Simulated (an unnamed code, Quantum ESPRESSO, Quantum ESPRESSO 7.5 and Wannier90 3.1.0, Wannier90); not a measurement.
# zigzag Sn chain, bond 2.75 Å, width 1.6 Å: Wannier functions and conductance

Aim: a Wannier model and the conductance steps that follow from it, for this wire: zigzag Sn chain, bond 2.75 Å, width 1.6 Å.

Calculated with Quantum ESPRESSO 7.5 and Wannier90 3.1.0; plane-wave DFT, LDA, GBRV ultrasoft pseudopotentials (cross-check by the unnamed code with PAW datasets).

### Step 1. Starting point

The cell holds 2 atoms: 2 Sn. Cell: a = 9.000 Å, b = 8.000 Å, c = 4.473 Å, α = 90.0°, β = 90.0°, γ = 90.0°. Vacuum lies along a and b. The structure's axis is c.

### Step 2. SCF with pw.x

scf.in reads:

```
&control
  prefix = 'scf'
  outdir = './out'
  pseudo_dir = './pseudo'
  calculation = 'scf'
  tprnfor = .true.
/
&system
  ibrav = 0
  nat = 2
  ntyp = 1
  ecutwfc = 34
  ecutrho = 170
  occupations = 'smearing'
  smearing = 'mv'
  degauss = 0.005
/
&electrons
  conv_thr = 1e-07
  mixing_beta = 0.4
  electron_maxstep = 120
  mixing_mode = 'local-TF'
/
ATOMIC_SPECIES
  Sn  118.7100  sn_lda_v1.4.uspp.F.UPF
CELL_PARAMETERS angstrom
  9.00000000000000 0.00000000000000 0.00000000000000
  0.00000000000000 8.00000000000000 0.00000000000000
  0.00000000000000 0.00000000000000 4.47325384926901
ATOMIC_POSITIONS crystal
  Sn  -0.088888888900 0.000000000000 0.000000000000
  Sn  0.088888888900 0.000000000000 0.500000000000
K_POINTS automatic
  1 1 16 0 0 0
```

Run with:

```console
> OMP_NUM_THREADS=1 mpirun -n 2 pw.x -nk 1 -in scf.in > scf.out
```

Log:

```text
Program PWSCF v.7.5 starts
[citation notice left out]

     Parallel version (MPI & OpenMP), running on       2 processor cores
     Number of MPI processes:                 2
     Threads/MPI process:                     1

     MPI processes distributed on     1 nodes
[...]
Current dimensions of program PWSCF are:
     Max number of different atomic species (ntypx) = 10
     Max number of k-points (npk) =  40000
     Max angular momentum in pseudopotentials (lmaxx) =  4
     Message from routine setup:
     using ibrav=0 with symmetry is DISCOURAGED, use correct ibrav instead

     R & G space division:  proc/nbgrp/npool/nimage =       2
     Subspace diagonalization in iterative solution of the eigenvalue problem:
     a serial algorithm will be used

     Parallelization info
     --------------------
     sticks:   dense  smooth     PW     G-vecs:    dense   smooth      PW
     Min        1744    1393    390                40693    29122    4376
     Max        1745    1394    391                40694    29123    4377
     Sum        3489    2787    781                81387    58245    8753

     Using Slab Decomposition

     bravais-lattice index     =            0
     lattice parameter (alat)  =      17.0075  a.u.
     unit-cell volume          =    2173.4650 (a.u.)^3
     number of atoms/cell      =            2
     number of atomic types    =            1
     number of electrons       =        28.00
     number of Kohn-Sham states=           18
     kinetic-energy cutoff     =      34.0000  Ry
     charge density cutoff     =     170.0000  Ry
     scf convergence threshold =      1.0E-07
     mixing beta               =       0.4000
     number of iterations used =            8  local-TF  mixing
     Exchange-correlation=  SLA  PZ   NOGX NOGC
                           (   1   1   0   0   0   0   0)

     celldm(1)=  17.007535  celldm(2)=   0.000000  celldm(3)=   0.000000
     celldm(4)=   0.000000  celldm(5)=   0.000000  celldm(6)=   0.000000

     crystal axes: (cart. coord. in units of alat)
               a(1) = (   1.000000   0.000000   0.000000 )
               a(2) = (   0.000000   0.888889   0.000000 )
               a(3) = (   0.000000   0.000000   0.497028 )

     reciprocal axes: (cart. coord. in units 2 pi/alat)
               b(1) = (  1.000000  0.000000  0.000000 )
               b(2) = (  0.000000  1.125000  0.000000 )
               b(3) = (  0.000000  0.000000  2.011958 )

     PseudoPot. # 1 for Sn read from file:
     ./pseudo/sn_lda_v1.4.uspp.F.UPF
     Pseudo is Ultrasoft + core correction, Zval = 14.0
     Generated by new atomic code, or converted to UPF format
     Using radial grid of  891 points,  6 beta functions with:
                l(1) =   0
                l(2) =   0
                l(3) =   1
                l(4) =   1
                l(5) =   2
                l(6) =   2
     Q(r) pseudized with  8 coefficients,  rinner =    1.350   1.350   1.350
                                                       1.350   1.350

     atomic species   valence    mass     pseudopotential
     Sn               14.00   118.71000     Sn( 1.00)

      8 Sym. Ops., with inversion, found ( 4 have fractional translation)

   Cartesian axes

     site n.     atom                  positions (alat units)
         1        Sn     tau(   1) = (  -0.0888889   0.0000000   0.0000000  )
         2        Sn     tau(   2) = (   0.0888889   0.0000000   0.2485141  )

     number of k points=     9  Marzari-Vanderbilt smearing, width (Ry)=  0.0050
                       cart. coord. in units 2pi/alat
        k(    1) = (   0.0000000   0.0000000   0.0000000), wk =   0.1250000
        k(    2) = (   0.0000000   0.0000000   0.1257474), wk =   0.2500000
        k(    3) = (   0.0000000   0.0000000   0.2514948), wk =   0.2500000
        k(    4) = (   0.0000000   0.0000000   0.3772422), wk =   0.2500000
        k(    5) = (   0.0000000   0.0000000   0.5029896), wk =   0.2500000
        k(    6) = (   0.0000000   0.0000000   0.6287370), wk =   0.2500000
        k(    7) = (   0.0000000   0.0000000   0.7544843), wk =   0.2500000
        k(    8) = (   0.0000000   0.0000000   0.8802317), wk =   0.2500000
        k(    9) = (   0.0000000   0.0000000  -1.0059791), wk =   0.1250000

     Dense  grid:    81387 G-vectors     FFT dimensions: (  72,  64,  36)

     Smooth grid:    58245 G-vectors     FFT dimensions: (  64,  60,  32)

     Estimated max dynamical RAM per process >     153.86 MB

     Estimated total dynamical RAM >     307.72 MB

     Initial potential from superposition of free atoms

     starting charge      25.9999, renormalised to      28.0000

     negative rho (up, down):  5.102E-05 0.000E+00
     Starting wfcs are   18 randomized atomic wfcs

     total cpu time spent up to now is        0.5 secs

     per-process dynamical memory:    35.5 Mb

     Self-consistent Calculation

     iteration #  1     ecut=    34.00 Ry     beta= 0.40
     Davidson diagonalization with overlap
     ethr =  1.00E-02,  avg # of iterations =  7.4

     negative rho (up, down):  4.373E-02 0.000E+00

     total cpu time spent up to now is        1.9 secs

     total energy              =    -318.16560675 Ry
     estimated scf accuracy    <       2.24156310 Ry

     iteration #  2     ecut=    34.00 Ry     beta= 0.40
[...]
negative rho (up, down):  2.515E-01 0.000E+00

[...]
total energy              =    -317.12907619 Ry
     estimated scf accuracy    <       1.43523692 Ry

     iteration #  3     ecut=    34.00 Ry     beta= 0.40
[...]
negative rho (up, down):  1.205E-01 0.000E+00

[...]
total energy              =    -317.58427153 Ry
     estimated scf accuracy    <       0.18870369 Ry

     iteration #  4     ecut=    34.00 Ry     beta= 0.40
[...]
negative rho (up, down):  1.191E-01 0.000E+00

[...]
total energy              =    -317.59336164 Ry
     estimated scf accuracy    <       0.18563217 Ry

     iteration #  5     ecut=    34.00 Ry     beta= 0.40
[...]
negative rho (up, down):  1.170E-01 0.000E+00

[...]
total energy              =    -317.59008357 Ry
     estimated scf accuracy    <       0.04784889 Ry

     iteration #  6     ecut=    34.00 Ry     beta= 0.40
[...]
negative rho (up, down):  2.144E-02 0.000E+00

[...]
total energy              =    -317.58075504 Ry
     estimated scf accuracy    <       0.02254493 Ry

     iteration #  7     ecut=    34.00 Ry     beta= 0.40
[...]
negative rho (up, down):  1.218E-02 0.000E+00

[...]
total energy              =    -317.57673872 Ry
     estimated scf accuracy    <       0.01127276 Ry

     iteration #  8     ecut=    34.00 Ry     beta= 0.40
[...]
Minimization algorithm failed to find Fermi energy: reverting to bisection
     Possible cause: smearing is larger than the electronic band-gap.

     negative rho (up, down):  5.120E-03 0.000E+00

[...]
total energy              =    -317.57817184 Ry
     estimated scf accuracy    <       0.00128744 Ry

     iteration #  9     ecut=    34.00 Ry     beta= 0.40
[...]
negative rho (up, down):  9.492E-05 0.000E+00

[...]
total energy              =    -317.57799702 Ry
     estimated scf accuracy    <       0.00037754 Ry

     iteration # 10     ecut=    34.00 Ry     beta= 0.40
[...]
negative rho (up, down):  2.159E-07 0.000E+00

[...]
total energy              =    -317.57815768 Ry
     estimated scf accuracy    <       0.00001256 Ry

     iteration # 11     ecut=    34.00 Ry     beta= 0.40
[...]
negative rho (up, down):  2.686E-08 0.000E+00

[...]
total energy              =    -317.57816230 Ry
     estimated scf accuracy    <       0.00000340 Ry

     iteration # 12     ecut=    34.00 Ry     beta= 0.40
[...]
negative rho (up, down):  9.534E-07 0.000E+00

[...]
total energy              =    -317.57816328 Ry
     estimated scf accuracy    <       0.00000166 Ry

     iteration # 13     ecut=    34.00 Ry     beta= 0.40
[...]
negative rho (up, down):  6.397E-06 0.000E+00

[...]
total energy              =    -317.57816169 Ry
     estimated scf accuracy    <       0.00000243 Ry

     iteration # 14     ecut=    34.00 Ry     beta= 0.40
[...]
negative rho (up, down):  2.318E-06 0.000E+00

[...]
End of self-consistent calculation

          k = 0.0000 0.0000 0.0000 (  7265 PWs)   bands (ev):

   -23.2251 -23.1249 -23.0749 -23.0473 -23.0231 -22.9666 -22.8477 -22.8313
   -22.8209 -22.6903 -10.5737  -6.0543  -2.9041  -2.4805  -1.1702   0.0539
     0.5804   1.5845

          k = 0.0000 0.0000 0.1257 (  7251 PWs)   bands (ev):

   -23.2248 -23.1249 -23.0720 -23.0475 -23.0256 -22.9629 -22.8454 -22.8319
   -22.8277 -22.6876 -10.5436  -6.0926  -2.8754  -2.6721  -1.1784   0.3560
     0.5641   1.5876

          k = 0.0000 0.0000 0.2515 (  7239 PWs)   bands (ev):

   -23.2240 -23.1251 -23.0637 -23.0488 -23.0321 -22.9537 -22.8462 -22.8386
   -22.8339 -22.6822 -10.4534  -6.2200  -3.0424  -2.7894  -1.2128   0.5076
     1.0642   1.5670

          k = 0.0000 0.0000 0.3772 (  7250 PWs)   bands (ev):

   -23.2223 -23.1269 -23.0524 -23.0505 -23.0394 -22.9423 -22.8715 -22.8374
   -22.8271 -22.6780 -10.3033  -6.4613  -3.3475  -2.6474  -1.3008   0.3910
     1.4567   2.2358

          k = 0.0000 0.0000 0.5030 (  7286 PWs)   bands (ev):

   -23.2174 -23.1303 -23.0532 -23.0464 -23.0406 -22.9294 -22.9001 -22.8431
   -22.8115 -22.6778 -10.0940  -6.8213  -3.4927  -2.4511  -1.4752   0.1931
     1.3320   2.3322

          k = 0.0000 0.0000 0.6287 (  7274 PWs)   bands (ev):

   -23.2090 -23.1356 -23.0550 -23.0516 -23.0282 -22.9277 -22.9158 -22.8496
   -22.7921 -22.6822  -9.8266  -7.2679  -3.4763  -2.2033  -1.7448  -0.0902
     1.3240   2.5461

[...]
the Fermi energy is    -2.0200 ev

!    total energy              =    -317.57816235 Ry
     estimated scf accuracy    <          7.7E-09 Ry
     smearing contrib. (-TS)   =       0.00010803 Ry
     internal energy E=F+TS    =    -317.57827038 Ry

     The total energy is F=E-TS. E is the sum of the following terms:
     one-electron contribution =    -383.56666014 Ry
     hartree contribution      =     199.47597426 Ry
     xc contribution           =     -84.52576418 Ry
     ewald contribution        =     -48.96182031 Ry

     convergence has been achieved in  14 iterations

     negative rho (up, down):  2.318E-06 0.000E+00

     Forces acting on atoms (cartesian axes, Ry/au):

     atom    1 type  1   force =     0.02101962    0.00000000    0.00000000
     atom    2 type  1   force =    -0.02101962    0.00000000    0.00000000

     Total force =     0.029726     Total SCF correction =     0.000139

[...]
=------------------------------------------------------------------------------=
   JOB DONE.
=------------------------------------------------------------------------------=
```

Run time: 17 s. Hardware: 2 MPI ranks of Arm Neoverse V2, shared host; peak memory 0.38 GiB.

Numbers from this step:

* free energy: -4320.8710 eV
* Fermi energy: -2.02 eV

The program's own clock; routines nest. Time by routine:

```tsv
routine	wall time (s)	calls
PWSCF	16.72	1
electrons	15.96	1
c_bands	8.91	14
cegterg	8.55	126
h_psi	6.59	541
fftw	6.09	14558
vloc_psi	5.77	541
sum_band	3.2	14
mix_rho	2.07	14
newd	1.81	15
ffts	1	1614
calbec	0.58	703
init_run	0.47	1
h_psi:calbec	0.4	541
```

The run needed 14 iterations to bring the estimated error under 1e-07 Ry; the largest force on any atom, held or free, is 0.54 eV/Å.

### Step 3. Full uniform mesh without symmetry

Wannier90 needs the states on a whole uniform mesh, listed point by point, without symmetry.

nscf.in, as its differences from the input of step 2:

```diff
@@ -1,7 +1,6 @@
 &control
-  prefix = 'scf'
+  prefix = 'nscf'
   outdir = './out'
   pseudo_dir = './pseudo'
-  calculation = 'scf'
-  tprnfor = .true.
+  calculation = 'nscf'
 /
@@ -16,5 +15,8 @@
   degauss = 0.005
+  nosym = .true.
+  noinv = .true.
+  nbnd = 28
 /
 &electrons
-  conv_thr = 1e-07
+  conv_thr = 1e-09
   mixing_beta = 0.4
@@ -22,2 +24,3 @@
   mixing_mode = 'local-TF'
+  diago_full_acc = .true.
 /
@@ -32,3 +35,11 @@
   Sn  0.088888888900 0.000000000000 0.500000000000
-K_POINTS automatic
-  1 1 16 0 0 0
+K_POINTS crystal
+8
+  0.0000000000 0.0000000000 0.0000000000 0.125
+  0.0000000000 0.0000000000 0.1250000000 0.125
+  0.0000000000 0.0000000000 0.2500000000 0.125
+  0.0000000000 0.0000000000 0.3750000000 0.125
+  0.0000000000 0.0000000000 0.5000000000 0.125
+  0.0000000000 0.0000000000 0.6250000000 0.125
+  0.0000000000 0.0000000000 0.7500000000 0.125
+  0.0000000000 0.0000000000 0.8750000000 0.125
```

Run with:

```console
> cp -r out/scf.save out/nscf.save
> cp out/scf.xml out/nscf.xml
> OMP_NUM_THREADS=1 mpirun -n 2 pw.x -nk 1 -in nscf.in > nscf.out
```

Log:

```text
[banner, memory and clock lines left out]
Program PWSCF v.7.5 starts
[citation notice left out]

[...]
bravais-lattice index     =            0
     lattice parameter (alat)  =      17.0075  a.u.
     unit-cell volume          =    2173.4650 (a.u.)^3
     number of atoms/cell      =            2
     number of atomic types    =            1
     number of electrons       =        28.00
     number of Kohn-Sham states=           28
     kinetic-energy cutoff     =      34.0000  Ry
     charge density cutoff     =     170.0000  Ry
     Exchange-correlation=  SLA  PZ   NOGX NOGC
                           (   1   1   0   0   0   0   0)

[...]
PseudoPot. # 1 for Sn read from file:
     ./pseudo/sn_lda_v1.4.uspp.F.UPF
     Pseudo is Ultrasoft + core correction, Zval = 14.0
     Generated by new atomic code, or converted to UPF format
     Using radial grid of  891 points,  6 beta functions with:
                l(1) =   0
                l(2) =   0
                l(3) =   1
                l(4) =   1
                l(5) =   2
                l(6) =   2
     Q(r) pseudized with  8 coefficients,  rinner =    1.350   1.350   1.350
                                                       1.350   1.350

     atomic species   valence    mass     pseudopotential
     Sn               14.00   118.71000     Sn( 1.00)

     No symmetry found

[...]
number of k points=     8  Marzari-Vanderbilt smearing, width (Ry)=  0.0050
[...]
Dense  grid:    81387 G-vectors     FFT dimensions: (  72,  64,  36)

     Smooth grid:    58245 G-vectors     FFT dimensions: (  64,  60,  32)

     The potential is recalculated from file :
     ./out/nscf.save/charge-density

     negative rho (up, down):  2.318E-06 0.000E+00
     Starting wfcs are   18 randomized atomic wfcs +   10 random wfcs

     Band Structure Calculation
     Davidson diagonalization with overlap
     c_bands:  1 eigenvalues not converged
     c_bands:  1 eigenvalues not converged

     ethr =  3.57E-12,  avg # of iterations = 78.2

     End of band structure calculation

          k = 0.0000 0.0000 0.0000 (  7265 PWs)   bands (ev):

   -23.2245 -23.1244 -23.0743 -23.0467 -23.0226 -22.9660 -22.8471 -22.8307
   -22.8202 -22.6896 -10.5737  -6.0541  -2.9042  -2.4805  -1.1701   0.0539
     0.5804   1.5844   2.9136   3.1396   3.6116   3.8290   4.7321   5.0922
     5.2569   6.2914   6.3987   6.5481

          k = 0.0000 0.0000 0.2515 (  7239 PWs)   bands (ev):

   -23.2233 -23.1246 -23.0631 -23.0482 -23.0315 -22.9531 -22.8455 -22.8380
   -22.8333 -22.6815 -10.4533  -6.2199  -3.0424  -2.7895  -1.2126   0.5077
     1.0643   1.5669   2.3511   3.4793   3.7257   3.9447   4.3922   5.0390
     5.3105   6.1243   6.3171   7.0021

[...]
the Fermi energy is    -2.0190 ev
     (compare with:    -2.0200 eV, computed in scf)

[...]
```

It took 16 s on 2 MPI ranks; peak memory 0.16 GiB; 31 s of CPU time.

This step gave:

| Quantity | Value |
| --- | --- |
| Fermi energy | -2.019 eV |

The program's own clock; routines nest. Time by routine:

```tsv
routine	wall time (s)	calls
PWSCF	14.97	1
electrons	14.64	1
c_bands	14.64	1
cegterg	14.32	35
h_psi	9.17	669
vloc_psi	8.07	669
fftw	7.26	17082
h_psi:calbec	0.54	669
calbec	0.54	669
add_vuspsi	0.52	669
s_psi	0.51	669
cdiaghg	0.49	634
init_run	0.23	1
newd	0.13	1
```

(Part 1 of 5 ends here.)

[Logs are printed without paths, hosts, clocks, repeated set-up lines and the standing remarks that a program may print on its own settings, such as how far it seeks lower states.]

[Hosts, paths, dates, database ids (printed as entryN), source tags and the programs' standing remarks are cut or masked in the printed files.]

[Maps of the electrostatic potential energy from the unnamed code leave out the sawtooth potential of an applied field or a dipole correction, so their vacuum need not be flat; planar profiles and work functions include it.]
